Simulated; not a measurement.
# Simulated STM of 1T-MgBrI, 2 layers, AA, part 3 of 3

Aim: Tersoff-Hamann images and vacuum spectra of 1T-MgBrI, 2 layers, AA.

Plane-wave DFT, PBE-D4, built-in PAW (the session's first sound run).

So far, ionisation energy, upper face (eV): step 3 (band densities for the images) 6.22.

## (4) Another functional: hamiltonian.xc = "r2scan"

This step: plane-wave DFT, r2SCAN, built-in PAW; Tersoff-Hamann images, but for the change named below.

The geometry is kept and the functional is r2SCAN; other changes against the main runs: but for the change named below files, cutoff 420 → 500 and no dispersion term, which doesn't act on the electrons.

Contents of input.yaml:

```yaml
crystal:
  lattice:
    - [3.997218515, 0.0, 0.0]
    - [-1.9986092575, 3.4616927784, 0.0]
    - [0.0, 0.0, 26.7409257127]
  atoms:
    - { symbol: I, position: [0.6666666667, 0.3333333333, 0.3178648373] }
    - { symbol: Mg, position: [0.0, 0.0, 0.3826692097] }
    - { symbol: Br, position: [0.3333333333, 0.6666666667, 0.4366961242] }
    - { symbol: I, position: [0.6666666667, 0.3333333333, 0.5631800182] }
    - { symbol: Mg, position: [0.0, 0.0, 0.6279468425] }
    - { symbol: Br, position: [0.3333333333, 0.6666666667, 0.6821351627] }
kpoints:
  mp_grid: { grid: [18, 18, 1] }
hamiltonian:
  xc: r2scan
scf:
  occupations: { method: fermi_dirac, width: 0.05 }
  convergence: { dr2_threshold: 1.0e-09 }
  n_extra_bands: 13
efield:
  axis: 3
  dipole_correction: true
  ramp_position: 0.97
  ramp_width: 0.06
output:
  band_densities: [{ e_range: [-1.5, 0] }, { e_range: [0, 1.5] }]
  write_potential: true
  write_density: true
  volumetric_format: npy
```

Launch:

```console
$ dft run input.yaml --threads 4 --pin off --max-ram 6144MiB --backend cpu --events-out ev --progress --plain --runs-dir out
```

Numbers of over 12 decimals in the logs are rounded to 6 here.

What it wrote:

```text
[...]
Crystal: 6 atoms, lattice volume = 370.018 Å³
Basis set: ecut = 500 eV, 9487 PW (Γ), exchange–correlation on 120×120×800 points (64 copies of the dense FFT grid, shifted against one another)
Bands: 47, of which v1, the nominal top of the filled ones, is band 34 counted from 1 (33 counted from 0)
Symmetry: 6 space group operations
[...]
k-points: 37 of 324 (time reversal used)
[...]
SCF iter   1: F=—  HF=-24503.143208 eV  |F-HF|=—  |Δ(HF+E_count)|=         —  Δρ=3.23e-3  dr2=5.27e-2  dr2_τ=9.83e-3  ethr=1.77e-3  p=0.041 e·Å  D=2.03e-2 V/Å  ΔV_dip=-0.54 eV  dr2_dipole=3.83e-3  V_vac-E_F(+/−)=4.11/4.65 eV  ⟨swp⟩=11.8  Hψ=10135  notcnv=0  defer=87
[...]
SCF iter  12: F=-24503.211630 eV  HF=-24503.211630 eV  |F-HF|=1.09e-11  |Δ(HF+E_count)|=  1.02e-10  Δρ=2.52e-8  dr2=1.40e-11  dr2_τ=5.43e-14  ethr=1.00e-12  p=-0.006 e·Å  D=-2.75e-3 V/Å  ΔV_dip=0.07 eV  dr2_dipole=4.73e-12  V_vac-E_F(+/−)=4.39/4.32 eV  ⟨swp⟩=4.5  Hψ=4479  notcnv=0
SCF 1 converged in 12 iterations: F = -24503.211630 eV  dr2 = 1.40e-11
[...]
SCF converged after 12 iterations
an eigenvalue changed by more than its tolerance at an iteration that met the thresholds in force, so the SCF went on 2 times, its first undamped step at iteration 11: the last check found none over its tolerance
Free energy (F): -24503.211630 eV
[...]
Internal energy: -24503.211630 eV  (E = F + TS)
E sigma→0 (E₀):  -24503.211630 eV
Fermi energy:    0.894081 eV
Dipole field:    D = -0.002752 V/Å  (p = -0.005628 e·Å, saw-weighted, corrected)
Work function:   Φ+ = 4.3892 eV   Φ− = 4.3156 eV
[...]
--- Band table (eV; the first three rows and the last of 37) ---
  k-point 0: bands = [... 30 lower, -1.2612, -1.2612, -1.2364, -1.2364, 2.9221, 3.4275, 4.5358, 4.6671, ... 9 higher]
  k-point 1: bands = [... 30 lower, -1.4025, -1.3791, -1.2889, -1.2629, 3.0413, 3.5247, 4.6800, 4.8086, ... 9 higher]
  k-point 2: bands = [... 30 lower, -1.7723, -1.7304, -1.3670, -1.3369, 3.3527, 3.7708, 4.9898, 5.1053, ... 9 higher]
  k-point 36: bands = [... 30 lower, -2.9995, -2.6482, -2.5457, -2.2661, 3.7957, 4.2457, 5.3810, 5.9684, ... 9 higher]
--- Band densities, each state counted as filled ---
  window                                       electrons  max residual (eV)  cut levels
  e_range: [-1.5, 0]                            0.000000                  -           0
  e_range: [0, 1.5]                             0.000000                  -           0
```

Wall time 38 s (4 threads of Intel Xeon Platinum 8375C at 2.90GHz (Ice Lake), shared host); peak memory 1.9 GiB; 2.5 min of CPU time.

This step gave:

```yaml
gap_on_the_k_mesh: 4.159 eV
dipole_along_the_normal: -0.005628 e·Å
step_between_the_vacuum_levels: 0.07361 eV
ionisation_energy_upper_face: 6.520 eV
electron_affinity_upper_face: 2.361 eV
ionisation_energy_lower_face: 6.446 eV
```

The gap is 4.16 eV, with the valence edge 6.52 eV and the conduction edge 2.36 eV under the upper vacuum level.

## (5) Another functional: hamiltonian.xc = "rpbe"

This step: plane-wave DFT, RPBE, built-in PAW; Tersoff-Hamann images, but for the change named below.

The geometry is kept and the functional is RPBE; other changes against the main runs: but for the change named below files and no dispersion term, which doesn't act on the electrons.

Changes to input.yaml since step 4:

```diff
@@ -15,3 +15,3 @@
 hamiltonian:
-  xc: r2scan
+  xc: rpbe
 scf:
```

What it wrote:

```text
[...]
Crystal: 6 atoms, lattice volume = 370.018 Å³
Basis set: ecut = 420 eV, 7301 PW (Γ)
Bands: 47, of which v1, the nominal top of the filled ones, is band 34 counted from 1 (33 counted from 0)
Symmetry: 6 space group operations
[...]
k-points: 37 of 324 (time reversal used)
[...]
SCF iter   1: F=—  HF=-24483.723287 eV  |F-HF|=—  |Δ(HF+E_count)|=         —  Δρ=1.55e-3  dr2=1.86e-2  ethr=1.77e-3  p=0.041 e·Å  D=2.03e-2 V/Å  ΔV_dip=-0.54 eV  dr2_dipole=5.42e-3  V_vac-E_F(+/−)=4.01/4.56 eV  ⟨swp⟩=12.2  Hψ=10461  notcnv=0  defer=73
[...]
SCF iter  10: F=-24483.722795 eV  HF=-24483.722795 eV  |F-HF|=1.02e-10  |Δ(HF+E_count)|=   2.84e-9  Δρ=1.58e-7  dr2=1.83e-10  ethr=1.47e-12  p=-0.011 e·Å  D=-5.44e-3 V/Å  ΔV_dip=0.15 eV  dr2_dipole=2.49e-12  V_vac-E_F(+/−)=4.32/4.17 eV  ⟨swp⟩=13.8  Hψ=8035  notcnv=0
SCF 1 converged in 10 iterations: F = -24483.722795 eV  dr2 = 1.83e-10
[...]
SCF converged after 10 iterations
Free energy (F): -24483.722795 eV
[...]
Internal energy: -24483.722795 eV  (E = F + TS)
E sigma→0 (E₀):  -24483.722795 eV
Fermi energy:    1.003589 eV
Dipole field:    D = -0.005440 V/Å  (p = -0.011124 e·Å, saw-weighted, corrected)
Work function:   Φ+ = 4.3191 eV   Φ− = 4.1737 eV
[...]
--- Band table (eV; the first three rows and the last of 37) ---
  k-point 0: bands = [... 30 lower, -0.8940, -0.8940, -0.8463, -0.8463, 2.7550, 3.2347, 4.2446, 4.4414, ... 9 higher]
  k-point 1: bands = [... 30 lower, -1.0366, -0.9884, -0.9205, -0.8720, 2.8735, 3.3269, 4.3744, 4.5848, ... 9 higher]
  k-point 2: bands = [... 30 lower, -1.3991, -1.3381, -0.9952, -0.9439, 3.1784, 3.5589, 4.6424, 4.8856, ... 9 higher]
  k-point 36: bands = [... 30 lower, -2.5386, -2.1938, -2.1175, -1.8420, 3.6844, 4.0763, 5.2373, 5.7963, ... 9 higher]
--- Band densities, each state counted as filled ---
  window                                       electrons  max residual (eV)  cut levels
  e_range: [-1.5, 0]                            0.000000                  -           0
  e_range: [0, 1.5]                             0.000000                  -           0
```

It took 16 s on 4 threads; peak memory 1.2 GiB.

This step gave:

- gap on the k-mesh: 3.601 eV
- dipole along the normal: -0.01112 e·Å
- step between the vacuum levels: 0.1455 eV
- ionisation energy, upper face: 6.169 eV
- electron affinity, upper face: 2.568 eV
- ionisation energy, lower face: 6.024 eV

The gap is 3.60 eV, with the valence edge 6.17 eV and the conduction edge 2.57 eV under the upper vacuum level.

## (6) Another functional: hamiltonian.xc = "hse06"

This step: plane-wave DFT, HSE06, built-in PAW; Tersoff-Hamann images, but for the change named below.

The geometry is kept and the functional is HSE06; other changes against the main runs: but for the change named below files, k-mesh 18×18×1 → 8×8×1 and no dispersion term, which doesn't act on the electrons.

Changes to input.yaml since step 5:

```diff
@@ -13,5 +13,5 @@
 kpoints:
-  mp_grid: { grid: [18, 18, 1] }
+  mp_grid: { grid: [8, 8, 1] }
 hamiltonian:
-  xc: rpbe
+  xc: hse06
 scf:
```

What it wrote:

```text
[...]
Crystal: 6 atoms, lattice volume = 370.018 Å³
Basis set: ecut = 420 eV, 7301 PW (Γ)
Bands: 47, of which v1, the nominal top of the filled ones, is band 34 counted from 1 (33 counted from 0)
Symmetry: 6 space group operations
[...]
k-points: 10 of 64 (time reversal used)
[...]
k-point 9: bands = [... 30 lower, -3.3942, -3.0812, -2.9255, -2.6752, 3.8365, 4.1482, 5.5391, 5.9013, ... 9 higher]
--- Band densities, each state counted as filled ---
  window                                       electrons  max residual (eV)  cut levels
  e_range: [-1.5, 0]                            0.000000                  -           0
  e_range: [0, 1.5]                             0.000000                  -           0
[key lines of the parts left out:]
Free energy (F): -24461.521371 eV
Fermi energy:    0.660258 eV
Dipole field:    D = -0.004048 V/Å  (p = -0.008277 e·Å, saw-weighted, corrected)
Work function:   Φ+ = 4.6295 eV   Φ− = 4.5213 eV
```

The job ended after 2.1 min (4 threads; peak memory 5.3 GiB).

The gap is 4.42 eV, with the valence edge 6.87 eV and the conduction edge 2.45 eV under the upper vacuum level.

## (7) A changed input

This step: plane-wave DFT, PBE-D4, built-in PAW; Tersoff-Hamann images.

A run with a changed input: it repeats the earlier run that gave the images with kpoints.mp_grid.grid from [18, 18, 1] to [4, 4, 1]; its output block differs too.

Changes to input.yaml since step 6:

```diff
@@ -13,5 +13,6 @@
 kpoints:
-  mp_grid: { grid: [8, 8, 1] }
+  mp_grid: { grid: [4, 4, 1] }
 hamiltonian:
-  xc: hse06
+  xc: pbe
+  dispersion: d4
 scf:
```

What it wrote:

```text
[...]
Crystal: 6 atoms, lattice volume = 370.018 Å³
Basis set: ecut = 420 eV, 7301 PW (Γ)
Bands: 47, of which v1, the nominal top of the filled ones, is band 34 counted from 1 (33 counted from 0)
Symmetry: 6 space group operations
[...]
k-points: 4 of 16 (time reversal used)
[...]
SCF iter   1: F=—  HF=-24448.686886 eV  |F-HF|=—  |Δ(HF+E_count)|=         —  Δρ=6.35e-4  dr2=8.86e-3  ethr=1.77e-3  p=0.041 e·Å  D=2.03e-2 V/Å  ΔV_dip=-0.54 eV  dr2_dipole=5.61e-3  V_vac-E_F(+/−)=4.19/4.73 eV  ⟨swp⟩=12.5  Hψ=1139  notcnv=0  defer=11
[...]
SCF iter   9: F=-24448.684805 eV  HF=-24448.684805 eV  |F-HF|=1.89e-10  |Δ(HF+E_count)|=   9.68e-9  Δρ=3.25e-7  dr2=9.78e-10  ethr=1.47e-12  p=-0.010 e·Å  D=-4.92e-3 V/Å  ΔV_dip=0.13 eV  dr2_dipole=2.12e-10  V_vac-E_F(+/−)=4.49/4.36 eV  ⟨swp⟩=13.5  Hψ=949  notcnv=0
SCF 1 converged in 9 iterations: F = -24448.684805 eV  dr2 = 9.78e-10
[...]
SCF converged after 9 iterations
Free energy (F): -24448.684805 eV
[...]
Internal energy: -24448.684805 eV  (E = F + TS)
E sigma→0 (E₀):  -24448.684805 eV
Fermi energy:    0.812848 eV
Dipole field:    D = -0.004905 V/Å  (p = -0.010029 e·Å, saw-weighted, corrected)
Work function:   Φ+ = 4.4873 eV   Φ− = 4.3561 eV
[...]
--- Band table (eV) ---
  k-point 0: bands = [... 30 lower, -0.9597, -0.9597, -0.9120, -0.9120, 2.4871, 2.9983, 4.0607, 4.2306, ... 9 higher]
  k-point 1: bands = [... 30 lower, -2.1522, -1.8146, -1.3679, -1.3014, 3.5239, 3.7182, 4.3941, 4.6408, ... 9 higher]
  k-point 2: bands = [... 30 lower, -2.1725, -2.0628, -1.7130, -1.6284, 2.7910, 2.9001, 4.3237, 4.4468, ... 9 higher]
  k-point 3: bands = [... 30 lower, -2.5018, -2.2852, -2.0089, -1.9111, 3.6424, 3.7931, 5.0722, 5.4020, ... 9 higher]
--- Band densities, each state counted as filled ---
  window                                       electrons  max residual (eV)  cut levels
  e_range: [-1.5, 0]                            0.000000                  -           0
  e_range: [0, 1.5]                             0.000000                  -           0
```

The job ended after 2.7 s (4 threads; peak memory 0.66 GiB; 8.2 s of CPU time).

```csv
quantity,this run,earlier run,difference
"ionisation energy, upper face (eV)",6.212,6.224,-0.012
"electron affinity, upper face (eV)",2.813,2.819,-0.0056
dipole along the normal (e·Å),-0.01003,-0.01033,3.0e-4
gap on the k-mesh (eV),3.399,3.406,-0.0067
```

What moves beyond 0.01 in its unit (for the dipole 0.5 % and 5e-5 e·Å): dipole along the normal (+0.000304 e·Å) and ionisation energy, upper face (-0.0123 eV).

The change shows in the results, which are not taken further.

## (8) A changed input

Another changed input: it repeats the earlier run that gave the images with scf.occupations.method from fermi_dirac to methfessel_paxton, scf.occupations.width from 0.05 to 0.2 and kpoints.mp_grid.grid from [18, 18, 1] to [9, 9, 1]; its output block differs too.

Changes to input.yaml since step 7:

```diff
@@ -13,3 +13,3 @@
 kpoints:
-  mp_grid: { grid: [4, 4, 1] }
+  mp_grid: { grid: [9, 9, 1] }
 hamiltonian:
@@ -18,3 +18,3 @@
 scf:
-  occupations: { method: fermi_dirac, width: 0.05 }
+  occupations: { method: methfessel_paxton, width: 0.2 }
   convergence: { dr2_threshold: 1.0e-09 }
```

What it wrote:

```text
[...]
Crystal: 6 atoms, lattice volume = 370.018 Å³
Basis set: ecut = 420 eV, 7301 PW (Γ)
Bands: 47, of which v1, the nominal top of the filled ones, is band 34 counted from 1 (33 counted from 0)
Symmetry: 6 space group operations
[...]
k-points: 12 of 81 (time reversal used)
[...]
SCF iter   1: F=—  HF=-24448.732547 eV  |F-HF|=—  |Δ(HF+E_count)|=         —  Δρ=6.50e-4  dr2=1.15e-2  ethr=1.77e-3  p=0.041 e·Å  D=2.03e-2 V/Å  ΔV_dip=-0.54 eV  dr2_dipole=8.52e-3  V_vac-E_F(+/−)=4.21/4.75 eV  ⟨swp⟩=15.6  Hψ=3674  notcnv=0
[...]
SCF iter   9: F=-24448.729735 eV  HF=-24448.729735 eV  |F-HF|=4.22e-10  |Δ(HF+E_count)|=  4.26e-10  S|Δr|=    0.00e0  Δρ=2.03e-7  dr2=6.75e-10  ethr=1.47e-12  p=-0.010 e·Å  D=-5.05e-3 V/Å  ΔV_dip=0.14 eV  dr2_dipole=5.53e-12  V_vac-E_F(+/−)=4.52/4.38 eV  ⟨swp⟩=13.1  Hψ=2554  notcnv=0
SCF 1 converged in 9 iterations: F = -24448.729735 eV  dr2 = 6.75e-10
[...]
SCF converged after 9 iterations
[...]
Free energy (F): -24448.729735 eV
[...]
Internal energy: -24448.729735 eV  (E = F + TS)
E sigma→0 (E₀):  -24448.729735 eV
Fermi energy:    0.785528 eV
Step filling:    the computed levels leave a gap of 3.4059 eV = 17.0 smearing widths at the electron count; against every level under it full and every level over it empty, smearing changes F+E_penalty+E_count by +6.38e-32 meV and its σ→0 estimate by -2.27e-30 meV
Dipole field:    D = -0.005057 V/Å  (p = -0.010340 e·Å, saw-weighted, corrected)
Work function:   Φ+ = 4.5173 eV   Φ− = 4.3821 eV
[...]
--- Band table (eV; the first three rows and the last of 12) ---
  k-point 0: bands = [... 30 lower, -0.9706, -0.9706, -0.9216, -0.9216, 2.4843, 2.9958, 4.0542, 4.2246, ... 9 higher]
  k-point 1: bands = [... 30 lower, -1.4865, -1.4226, -1.0728, -1.0201, 2.9248, 3.3342, 4.5112, 4.6867, ... 9 higher]
  k-point 2: bands = [... 30 lower, -2.1431, -1.7942, -1.3125, -1.2483, 3.5549, 3.7154, 4.4465, 4.6484, ... 9 higher]
  k-point 11: bands = [... 30 lower, -2.6367, -2.2803, -2.2053, -1.9204, 3.4688, 3.8780, 5.0485, 5.6097, ... 9 higher]
--- Band densities, each state counted as filled ---
  window                                       electrons  max residual (eV)  cut levels
  e_range: [-1.5, 0]                            0.000000                  -           0
  e_range: [0, 1.5]                             0.000000                  -           0
```

Elapsed: 7.6 s, on 4 threads; peak memory 0.86 GiB.

```
                          quantity  this run  earlier run  difference
ionisation energy, upper face (eV)     6.224        6.224      2.7e-5
electron affinity, upper face (eV)     2.819        2.819      4.8e-5
     dipole along the normal (e·Å)  -0.01034     -0.01033     -7.0e-6
            gap on the k-mesh (eV)     3.406        3.406     -2.0e-5
```

Nothing in the table moves by 0.01 in its unit (for the dipole 0.5 % and 5e-5 e·Å).

The change did no harm here.

## (9) Results

```
ionisation energy, upper face                                       : 6.22 eV
filled states, sample bias -2.5 V, setpoint the mean density at 3 Å : corrugation 0.45 Å, highest over Br
filled states, sample bias -2.5 V, setpoint the mean density at 5 Å : corrugation 0.12 Å, highest over Br
empty states, sample bias +2.5 V, setpoint the mean density at 3 Å  : corrugation 0.16 Å, highest 2.3 Å off the nearest upper atom (Br)
empty states, sample bias +2.5 V, setpoint the mean density at 5 Å  : corrugation 0.034 Å, highest 2.3 Å off the nearest upper atom (Br)
```

The bright spots lie over Br in the filled states and over a site between the upper atoms in the empty states, with corrugations from 0.034 to 0.45 Å. Between 3 and 5 Å the density falls as exp(−2κz) with κ from 0.77 to 1.38 Å⁻¹, so the current drops by a factor of 4.6 to 16 per ångström. Biases count from the Fermi level of the run, which lies in the gap, so windows that don't reach a band edge give no image. The Tersoff-Hamann model takes an s-wave tip and leaves out forces between tip and sample. Spin-orbit coupling is left out, which matters for the bands of elements this heavy.

[Logs are printed without paths, hosts, clocks, repeated set-up lines and the standing remarks that a program may print on its own settings, such as how far it seeks lower states.]

[Hosts, paths, dates, database ids (printed as entryN), source tags and the programs' standing remarks are cut or masked in the printed files.]
